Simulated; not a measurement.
# 1T-CaI2 monolayer in a perpendicular field

What dipole does a perpendicular field induce in the 1T-CaI2 monolayer, and does the gap follow? A positive field points along +c.

Main program and level: unnamed code; plane-wave DFT, r2SCAN-D4, built-in PAW, in the first sound run; inputs show where later runs differ.

**1. The starting structure**

The cell holds 3 atoms: 2 I and 1 Ca. Cell: a = 4.550 Å, b = 4.550 Å, c = 37.424 Å, α = 90.0°, β = 90.0°, γ = 120.0°. Vacuum lies along c.

**2. Relaxation**

The starting cell is a guess, so the in-plane lattice and the atoms are relaxed first, with the slab cut off from its images along the normal.

Contents of input.yaml:

```yaml
crystal:
  lattice:
    - [4.55, 0.0, 0.0]
    - [-2.275, 3.9404155872, 0.0]
    - [0.0, 0.0, 37.4235946791]
  atoms:
    - { symbol: I, position: [0.6666666667, 0.3333333333, 0.4569309856] }
    - { symbol: Ca, position: [0.0, 0.0, 0.5] }
    - { symbol: I, position: [0.3333333333, 0.6666666667, 0.5430690144] }
  periodic: [true, true, false]
kpoints:
  mp_grid: { grid: [12, 12, 1] }
hamiltonian:
  xc: r2scan
  dispersion: d4
scf:
  occupations: { method: fermi_dirac, width: 0.05 }
  convergence: { dr2_threshold: 1.0e-09 }
relax:
  f_tol: 0.004
  max_steps: 90
  cell: {}
output:
  write_potential: true
  write_density: true
  volumetric_format: npy
```

Launch:

```
$ dft run input.yaml --threads 4 --pin off --max-ram 6144MiB --backend cpu --events-out ev --progress --plain --runs-dir out
```

Numbers of over 12 decimals in the logs are rounded to 6 here.

The log of the run:

```text
Warning: relax.cell: scf.convergence.dr2_threshold = 1e-9 eV is looser than the 1.71562433102e-10 eV advised for a relaxation that steers and ends on the stress (1e-10 eV for each atom of the cell: 3, times the square of relax.cell.stress_2d_tol = 0.05 N/m over 13.2 Å (the atoms' height at the walk's start and 5 Å past either face), 3.781e-2 GPa, over a crystal's default 0.05). What an SCF threshold leaves in a stress goes as its square root, and in the free energy as the threshold itself, and one threshold admits the most on a small cell: [figures from the program's tests cut] Set scf.convergence.dr2_threshold to 1.71562433102e-10 eV or tighter. [rest of the remark cut]
Engine: dft, x86_64-unknown-linux-gnu
Pseudopotentials: kind: paw
Pseudopotential: I, paw, valence charge 17, recommended cutoff 500 eV (meta_gga), I.paw
Pseudopotential: Ca, paw, valence charge 10, recommended cutoff 500 eV (meta_gga), Ca.paw
Functional definition: r2SCAN
  parameter k0 = 0.174
  parameter k1 = 0.065
  parameter a1 = 4.9479
  exchange = r2scan_x(k0 = k0, k1 = k1, a1 = a1)
  correlation = r2scan_c
Crystal: 3 atoms, lattice volume = 670.964 Å³
Basis set: ecut = 500 eV, 17063 PW (Γ), exchange–correlation on 144×144×1152 points (64 copies of the dense FFT grid, shifted against one another)
Bands: 27, of which v1, the nominal top of the filled ones, is band 22 counted from 1 (21 counted from 0)
Symmetry: 12 space group operations
Space group: P-3m1 (ITA 164), of the structure as read, at distance tolerance 8.8e-5 Å
k-points: 19 of 144
Non-local potential: I, projectors of the file, l = 0: 2, l = 1: 2, l = 2: 2, l = 3: 2
Non-local potential: Ca, projectors of the file, l = 0: 3, l = 1: 2, l = 2: 2
PAW form: soft (Blöchl's): semilocal exchange-correlation on the pseudo side does not see the compensation charge
PAW frozen core: I, regenerated for the run's functional (the file was generated under x = pbe(κ = 0.804, μ = 0.219515), c = pbe(β = 0.066725))
PAW frozen core: Ca, regenerated for the run's functional (the file was generated under x = pbe(κ = 0.804, μ = 0.219515), c = pbe(β = 0.066725))
PAW one-centre angular grid: I, 590 points (default); XC on 160 Gauss nodes
PAW one-centre angular grid: Ca, 302 points (default); XC on 160 Gauss nodes
Initial density: superposition of atomic densities (neutral atoms: chi_scale 0, normalization atom), corrected by the library's trained network
Initial wavefunctions: pseudopotential atomic-orbital guess
Functional: x = r2scan, c = r2scan; τ floored in thin density (d = 2e-4 eV/Å³)
SCF iter   1: F=—  HF=-16883.360757 eV  |F-HF|=—  |Δ(HF+E_count)|=         —  Δρ=1.41e-3  dr2=1.91e-2  dr2_τ=3.99e-3  ethr=1.77e-3  ⟨swp⟩=22.9  Hψ=5238  notcnv=0
preconditioner: auto → Resta (q_TF=auto, 1.733 Å⁻¹)  ε∞=1.4  [insulator: Δε(μ)=4.671 eV  Ē_g=9.668 eV  σ=0.050 eV  W_gap=1.00  n_scr=74 (ndim 8)  ℏωp=5.7 eV  f_vac=0.806  D(μ)=0.00/eV (n_scr^D=0)  ε∞_Penn≈1.4  vacuum switching on, ρ_ref=6.8e-3 e/Å³]
SCF iter   2: F=—  HF=-16883.400900 eV  |F-HF|=—  |Δ(HF+E_count)|=   4.01e-2  Δρ=5.53e-4  dr2=1.74e-3  dr2_τ=1.36e-4  ethr=4.34e-5  ⟨swp⟩=4.9  Hψ=1385  notcnv=0  defer=19
SCF iter   3: F=—  HF=-16883.401415 eV  |F-HF|=—  |Δ(HF+E_count)|=   5.16e-4  Δρ=2.14e-4  dr2=2.81e-4  dr2_τ=2.09e-5  ethr=3.96e-6  ⟨swp⟩=2.2  Hψ=995  notcnv=0  defer=19
SCF iter   4: F=—  HF=-16883.401551 eV  |F-HF|=—  |Δ(HF+E_count)|=   1.36e-4  Δρ=8.78e-5  dr2=3.38e-5  dr2_τ=3.97e-6  ethr=6.39e-7  ⟨swp⟩=4.0  Hψ=1084  notcnv=0  defer=19
SCF iter   5: F=—  HF=-16883.401584 eV  |F-HF|=—  |Δ(HF+E_count)|=   3.26e-5  Δρ=1.43e-5  dr2=1.20e-6  dr2_τ=6.90e-8  ethr=7.68e-8  ⟨swp⟩=3.9  Hψ=894  notcnv=0  defer=19
SCF iter   6: F=—  HF=-16883.401602 eV  |F-HF|=—  |Δ(HF+E_count)|=   1.82e-5  Δρ=4.22e-6  dr2=1.24e-7  dr2_τ=4.87e-9  ethr=2.74e-9  ⟨swp⟩=2.0  Hψ=929  notcnv=0  defer=19
SCF iter   7: F=—  HF=-16883.401602 eV  |F-HF|=—  |Δ(HF+E_count)|=   2.37e-8  Δρ=8.08e-7  dr2=4.25e-9  dr2_τ=2.87e-10  ethr=2.82e-10  ⟨swp⟩=3.3  Hψ=1016  notcnv=0  defer=19
SCF iter   8: F=-16883.401602 eV  HF=-16883.401602 eV  |F-HF|=8.00e-11  |Δ(HF+E_count)|=   1.32e-8  Δρ=3.14e-7  dr2=6.26e-10  dr2_τ=1.53e-11  ethr=2.27e-12  ⟨swp⟩=12.0  Hψ=3494  notcnv=0
SCF 1 converged in 8 iterations: F = -16883.401602 eV  dr2 = 6.26e-10
  greatest PAW one-centre occupation: 0.999 electrons in one spin orbital (limit 2), on the I atom at site 2 (counted from 0), in its partial waves of l = 2
relax step   1: F+E_penalty+E_count = -16883.40160217 eV  Δ(F+E_penalty+E_count) = +0.000e0 eV  max|allowed force component| = 5.117e-1 eV/Å  Δτ_max = 0.0000 Å  P = +0.743 N/m  Ω = 670.964 Å³  fix = [c, alpha, beta]  reactions: c +0.000 N/m  (8 SCF iters, accepted)
Crystal: 3 atoms, lattice volume = 664.274 Å³
Basis set: ecut = 500 eV, 16859 PW (Γ), exchange–correlation on 144×144×1152 points (64 copies of the dense FFT grid, shifted against one another)
Initial density: handed on by an earlier stage of this run
Initial wavefunctions: those handed on with the density
iter 1 solved again at ethr=3.09e-4 eV; its pass at ethr=3.10e-3 eV (dr2=1.36e-1 eV) is discarded
SCF iter   1: F=—  HF=-16883.463563 eV  |F-HF|=—  |Δ(HF+E_count)|=         —  Δρ=2.31e-3  dr2=1.14e-1  dr2_τ=5.19e-1  ethr=3.09e-4  ⟨swp⟩=2.3  Hψ=4047  notcnv=0
preconditioner: auto → Resta (q_TF=auto, 1.735 Å⁻¹)  ε∞=1.4  [insulator: Δε(μ)=4.490 eV  Ē_g=9.358 eV  σ=0.050 eV  W_gap=1.00  n_scr=62 (ndim 8)  ℏωp=5.8 eV  f_vac=0.796  D(μ)=0.00/eV (n_scr^D=0)  ε∞_Penn≈1.4  vacuum switching on, ρ_ref=6.4e-3 e/Å³]
SCF iter   2: F=—  HF=-16883.466975 eV  |F-HF|=—  |Δ(HF+E_count)|=   3.41e-3  Δρ=1.66e-3  dr2=3.81e-2  dr2_τ=8.13e-4  ethr=2.59e-4  ⟨swp⟩=6.6  Hψ=1566  notcnv=0  defer=3
SCF iter   3: F=—  HF=-16883.458880 eV  |F-HF|=—  |Δ(HF+E_count)|=   8.10e-3  Δρ=8.76e-4  dr2=3.20e-3  dr2_τ=9.14e-5  ethr=8.65e-5  ⟨swp⟩=3.7  Hψ=1153  notcnv=0  defer=8
SCF iter   4: F=—  HF=-16883.459590 eV  |F-HF|=—  |Δ(HF+E_count)|=   7.10e-4  Δρ=1.60e-4  dr2=5.58e-4  dr2_τ=4.08e-6  ethr=7.27e-6  ⟨swp⟩=3.5  Hψ=1240  notcnv=0  defer=9
SCF iter   5: F=—  HF=-16883.459528 eV  |F-HF|=—  |Δ(HF+E_count)|=   6.14e-5  Δρ=4.88e-5  dr2=4.32e-5  dr2_τ=8.96e-7  ethr=1.27e-6  ⟨swp⟩=3.3  Hψ=951  notcnv=0  defer=9
SCF iter   6: F=—  HF=-16883.459528 eV  |F-HF|=—  |Δ(HF+E_count)|=   4.10e-7  Δρ=2.01e-5  dr2=4.42e-6  dr2_τ=3.31e-8  ethr=9.82e-8  ⟨swp⟩=2.4  Hψ=677  notcnv=0  defer=9
SCF iter   7: F=—  HF=-16883.459543 eV  |F-HF|=—  |Δ(HF+E_count)|=   1.50e-5  Δρ=2.79e-6  dr2=4.23e-8  dr2_τ=3.88e-9  ethr=1.01e-8  ⟨swp⟩=3.9  Hψ=1104  notcnv=0  defer=9
[...]
SCF iter   3: F=—  HF=-16883.470089 eV  |F-HF|=—  |Δ(HF+E_count)|=   5.02e-5  Δρ=1.42e-4  dr2=7.31e-5  dr2_τ=1.82e-6  ethr=8.27e-7  ⟨swp⟩=3.1  Hψ=1064  notcnv=0
SCF iter   4: F=—  HF=-16883.470129 eV  |F-HF|=—  |Δ(HF+E_count)|=   3.97e-5  Δρ=2.01e-5  dr2=4.46e-6  dr2_τ=1.61e-7  ethr=1.66e-7  ⟨swp⟩=2.3  Hψ=661  notcnv=0
SCF iter   5: F=—  HF=-16883.470146 eV  |F-HF|=—  |Δ(HF+E_count)|=   1.70e-5  Δρ=5.46e-6  dr2=2.27e-7  dr2_τ=4.74e-9  ethr=1.01e-8  ⟨swp⟩=3.3  Hψ=891  notcnv=0
SCF iter   6: F=—  HF=-16883.470146 eV  |F-HF|=—  |Δ(HF+E_count)|=   2.02e-7  Δρ=1.46e-6  dr2=1.35e-8  dr2_τ=3.89e-10  ethr=5.16e-10  ⟨swp⟩=2.7  Hψ=767  notcnv=0
SCF iter   7: F=-16883.470146 eV  HF=-16883.470146 eV  |F-HF|=1.95e-9  |Δ(HF+E_count)|=   2.01e-8  Δρ=2.93e-7  dr2=5.36e-10  dr2_τ=1.79e-11  ethr=2.27e-12  ⟨swp⟩=9.4  Hψ=3876  notcnv=0
SCF 3 converged in 7 iterations: F = -16883.470146 eV  dr2 = 5.36e-10
relax step   3: F+E_penalty+E_count = -16883.47014608 eV  Δ(F+E_penalty+E_count) = -1.060e-2 eV  max|allowed force component| = 1.619e-2 eV/Å  Δτ_max = 0.0471 Å  P = -0.201 N/m  Ω = 663.188 Å³  energy of the carried Pulay correction = +1.777e-4 eV  fix = [c, alpha, beta]  reactions: c -0.000 N/m  (7 SCF iters, accepted)
[...]
relax step   4: F+E_penalty+E_count = -16883.47094414 eV  Δ(F+E_penalty+E_count) = -7.981e-4 eV  max|allowed force component| = 3.451e-3 eV/Å  Δτ_max = 0.0010 Å  P = -0.114 N/m  Ω = 660.438 Å³  energy of the carried Pulay correction = +2.410e-4 eV  fix = [c, alpha, beta]  reactions: c -0.000 N/m  (6 SCF iters, accepted)
[...]
relax step   5: F+E_penalty+E_count = -16883.47166402 eV  Δ(F+E_penalty+E_count) = -7.199e-4 eV  max|allowed force component| = 9.712e-3 eV/Å  Δτ_max = 0.0067 Å  P = -0.002 N/m  Ω = 655.166 Å³  energy of the carried Pulay correction = +3.632e-4 eV  fix = [c, alpha, beta]  reactions: c -0.000 N/m  (7 SCF iters, accepted)
[...]
relax step   6: F+E_penalty+E_count = -16883.47172372 eV  Δ(F+E_penalty+E_count) = -5.970e-5 eV  max|allowed force component| = 5.180e-4 eV/Å  Δτ_max = 0.0037 Å  P = -0.004 N/m  Ω = 654.374 Å³  energy of the carried Pulay correction = +3.816e-4 eV  fix = [c, alpha, beta]  reactions: c -0.000 N/m  (6 SCF iters, accepted)
Initial wavefunctions: pseudopotential atomic-orbital guess (no wavefunctions were taken with the density)
iter 1 solved again at ethr=1.43e-5 eV; its pass at ethr=3.10e-3 eV (dr2=6.27e-3 eV) is discarded
SCF iter   1: F=—  HF=-16883.471364 eV  |F-HF|=—  |Δ(HF+E_count)|=         —  Δρ=1.27e-5  dr2=1.32e-7  dr2_τ=3.60e-7  ethr=1.43e-5  ⟨swp⟩=3.8  Hψ=6211  notcnv=0
eigensolver tolerance schedule: the retry pair's looser diagonalisation over-reported the residual by 47571.54 of it (diagonalisation noise at an unbounded share of the residual, at the tolerance the schedule requests for it); recorded, not acted on — ethr = c·dr2/N_el stays at c = 1.0e-1
preconditioner: auto → Resta (q_TF=auto, 1.740 Å⁻¹)  ε∞=1.4  [insulator: Δε(μ)=4.373 eV  Ē_g=9.410 eV  σ=0.050 eV  W_gap=1.00  n_scr=62 (ndim 8)  ℏωp=5.8 eV  f_vac=0.799  D(μ)=0.00/eV (n_scr^D=0)  ε∞_Penn≈1.4  vacuum switching on, ρ_ref=6.4e-3 e/Å³]
SCF iter   2: F=—  HF=-16883.471376 eV  |F-HF|=—  |Δ(HF+E_count)|=   1.20e-5  Δρ=6.31e-6  dr2=6.03e-8  dr2_τ=2.40e-8  ethr=3.00e-10  ⟨swp⟩=5.7  Hψ=1764  notcnv=0
SCF iter   3: F=—  HF=-16883.471376 eV  |F-HF|=—  |Δ(HF+E_count)|=   6.15e-8  Δρ=3.63e-6  dr2=9.13e-9  dr2_τ=7.40e-9  ethr=1.37e-10  ⟨swp⟩=2.6  Hψ=911  notcnv=0
SCF iter   4: F=—  HF=-16883.471376 eV  |F-HF|=—  |Δ(HF+E_count)|=   3.76e-8  Δρ=6.42e-7  dr2=1.47e-9  dr2_τ=3.90e-10  ethr=2.08e-11  ⟨swp⟩=3.4  Hψ=1162  notcnv=0
SCF iter   5: F=-16883.471376 eV  HF=-16883.471376 eV  |F-HF|=1.27e-10  |Δ(HF+E_count)|=  5.24e-10  Δρ=1.54e-7  dr2=2.06e-10  dr2_τ=1.59e-11  ethr=2.27e-12  ⟨swp⟩=16.4  Hψ=3881  notcnv=0
SCF 7 converged in 5 iterations: F = -16883.471376 eV  dr2 = 2.06e-10
relax step   7: F+E_penalty+E_count = -16883.47137642 eV  Δ(F+E_penalty+E_count) = +3.473e-4 eV  max|allowed force component| = 5.715e-4 eV/Å  Δτ_max = 0.0000 Å  P = -0.006 N/m  Ω = 654.374 Å³  fix = [c, alpha, beta]  reactions: c -0.000 N/m  stress off target by 5.74e-3 N/m on what of the cell is left free  SCF on the basis re-selected at this cell (its energy is not comparable with the rows above)  (5 SCF iters)
basis re-selected at this cell: Δ(F+E_penalty+E_count) = +3.473e-4 eV, ΔP = -0.002 N/m vs the last step (what re-selecting the basis moved, of the pressure what is left beyond the Pulay correction that the steps carried, after the strain that the cell walked since its last selection, with what the two solves' SCF thresholds leave and, on support functions, any second-order correction that the steps lacked; it is no m [...]
WARN: The output density's exchange-correlation potential varies sharply where the density is thin. Do not read a vacuum level from v_tot or v_xc, or from such a field of the output density. On a cell that repeats whose density bears no net charge and no dipole along the vacuum's axis use v_es (v_loc + v_h of the components); under efield.dipole_correction with no amplitude use v_es + v_field, which holds any externa [...]
SCF converged after 5 iterations
Free energy (F): -16883.471376 eV
Harris-Foulkes:  -16883.471376 eV  (|F-HF|=1.27e-10)
Internal energy: -16883.471376 eV  (E = F + TS)
E sigma→0 (E₀):  -16883.471376 eV
Fermi energy:    -4.861490 eV
--- Per-component energies (eV) ---
  E_band       = -1456.943401
  E_kinetic    = 654.283824
  E_local      = -79783.024906  (includes V_loc(G=0)·N_el)
  E_nonlocal   = -117.300928
  E_hartree    = 39576.391214
  E_xc         = -378.552201
  E_vxc        = -473.462169  (∫ρ·V_xc dr)
  E_paw        = -10542.449189  (= ΣΔE_a)
  E_vpaw       = -918.631835  (= ΣTr[D̂ρ^β])
  E_aug_tail   = -0.000061  (compensation charges beyond the density's cutoff)
  E_vtau       = 28.410381  (kinetic-family band-sum trace: ∫τ·v_τ [+ j·A + Jᵃ·Aᵃ] dr)
  E_ewald      = 33707.452099
  E_disp       = -0.196668  (pairwise vdW)
  E_core_change = -0.074559  (= ΣΔE_core)
  E_smearing   = -0.000000  (= −TS)
  E_closure    = -0.000000  (closes the sum)
  Σ components = -16883.471376   (vs F -16883.471376, Δ=0.00e0)
--- Forces (eV/Å), atoms counted from 1 ---
  atom   1  I     -0.00000000     0.00000000    -0.00057145
  atom   2  Ca    -0.00000000     0.00000000     0.00000000
  atom   3  I     -0.00000000    -0.00000000     0.00057145
  max |Σ_I F_I| component: 5.78e-19 eV/Å
--- 2D stress c σ (N/m, compression-positive) ---
       -0.005739       0.000000      -0.000000
       -0.000000      -0.005739      -0.000000
       -0.000000      -0.000000      -0.000000
  P = ½ c Tr σ = -0.0057 N/m
--- Band table (eV; the first three rows and the last of 19) ---
  k-point 0: bands = [... 18 lower, -7.6843, -7.4028, -7.0426, -7.0426, -1.8594 (-1.8594°), -1.8594 (-1.8594°), -1.8497 (-1.8497°), -1.2986, ... 1 higher]
  k-point 1: bands = [... 18 lower, -7.6925, -7.3200, -7.2157, -7.0878, -1.9420, -1.7830 (-1.7830°), -1.7129 (-1.7129°), -1.1877, ... 1 higher]
  k-point 2: bands = [... 18 lower, -7.7139, -7.6156, -7.2704, -7.2066, -2.1217, -1.5828 (-1.5828°), -1.5047 (-1.5047°), -1.0833, ... 1 higher]
  k-point 18: bands = [... 18 lower, -8.6630, -8.1072, -7.7488, -7.7488, -1.5477, -1.3710, -1.3710, -0.4320, ... 1 higher]
  ° read free of the cell's end (the report's vacuum.weakly_bound_levels)
--- Relaxed structure (6 steps of the walk, 6 accepted, 1 SCFs on fresh bases) ---
  F+E_penalty+E_count = -16883.47137642 eV   max|allowed force component| = 5.715e-4 eV/Å   (the final SCF, on the basis selected at the relaxed cell)
  cell:  # Å, volume = 654.3744 Å³
    - [4.493400, 0.0, 0]
    - [-2.246700, 3.891398, 0]
    - [0, 0, 37.4235946791]
  atoms:
    - { symbol: I, position: [0.666667, 0.333333, 0.452747] }
    - { symbol: Ca, position: [0, 0, 0.5] }
    - { symbol: I, position: [0.333333, 0.666667, 0.547253] }
```

Elapsed: 63 s, on 4 threads of Intel Xeon Platinum 8488C (Sapphire Rapids), shared host; peak memory 2.7 GiB.

Relaxation path:

```tsv
step	energy less that of the first step (eV)	largest force component (eV/Å)	volume (Å³)
1	0.0000	0.5117	670.96
2	-0.0579	0.1922	664.27
3	-0.0685	0.0162	663.19
4	-0.0693	0.0035	660.44
5	-0.0701	0.0097	655.17
6	-0.0701	0.0005	654.37
7*	-0.0698	0.0006	654.37
```

Relaxation steps marked * repeat the geometry before them on a plane-wave basis chosen anew for their cell, so energy and pressure can jump there.

Forces are held to the 12 operations that the run works with; a distortion that breaks them can't arise in this run.

```tsv
cell as run	before	after	change
a (Å)	4.550	4.493	-1.2 %
b (Å)	4.550	4.493	-1.2 %
```

The atoms that moved most (Å, along periodic axes as changes of fractional coordinates times the final cell, across vacuum about the mean position):

```tsv
atom	dx	dy	dz	length
I1	0.000	0.000	-0.157	0.157
I3	0.000	0.000	0.157	0.157
```

Final coordinates:

```xyz
3
Lattice="4.4934 0.0000 0.0000 -2.2467 3.8914 0.0000 0.0000 0.0000 37.4236" Properties=species:S:1:pos:R:3
I     2.2467    1.2971   16.9434
Ca    0.0000    0.0000   18.7118
I     0.0000    2.5943   20.4802
```

Numbers from this step:

```
gap on the k-mesh : 4.373 eV
```

The lattice constant a goes from 4.550 to 4.493 Å.

[end of part 1 of 3]

[Logs are printed without paths, hosts, clocks, repeated set-up lines and the standing remarks that a program may print on its own settings, such as how far it seeks lower states.]

[Hosts, paths, dates, database ids (printed as entryN), source tags and the programs' standing remarks are cut or masked in the printed files.]

[Maps of the electrostatic potential energy from the program leave out the sawtooth potential of an applied field or a dipole correction, so their vacuum need not be flat; planar profiles and work functions include it.]
